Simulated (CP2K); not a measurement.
Two runs for the O K edge of trioxane. Run A: CP2K XAS_TDP, all-electron GAPW, PBEh(45%), aug-cc-pVDZ, TDA, no relativity. Run B differs in one setting.

First lines with a strength over 0.0015. A:

```
                       atom  energy (eV)  states  strength, one atom
O2 (bonded to 2 C), 3 alike       532.08       1              0.0155
                                  532.72       1              0.0117
                                  532.77       1              0.0019
                                  533.02       1              0.0058
                                  533.45       1              0.0086
```

B:

```
                       atom  energy (eV)  states  strength, one atom
O2 (bonded to 2 C), 3 alike       536.99       1              0.0153
                                  537.63       1              0.0116
                                  537.68       1              0.0019
                                  537.93       1              0.0057
                                  538.36       1              0.0085
```

Which was it: GW2X switched on, the basis, scalar relativity switched on, the functional?

GW2X switched on. GW2X shifts an atom's lines together and keeps their spacings. Against PBEh(45%) in aug-cc-pVDZ, the leading line moves by +4.91 eV, to 536.99 eV.

Wall times of the underlying runs (CP2K, core-level spectrum, PBEh(45%), all-electron, C3H6O3, 12 atoms, basis aug-cc-pVDZ): 2 runs, 20 to 49 s each, on 2 threads of Arm Neoverse V2, shared host.

[Banner, clock and machine lines of the logs are left out without a mark of their own.]

[Logs are printed without paths, hosts, clocks, repeated set-up lines and the standing remarks that a program may print on its own settings, such as how far it seeks lower states.]

[Hosts, paths, dates, database ids (printed as entryN), source tags and the programs' standing remarks are cut or masked in the printed files.]
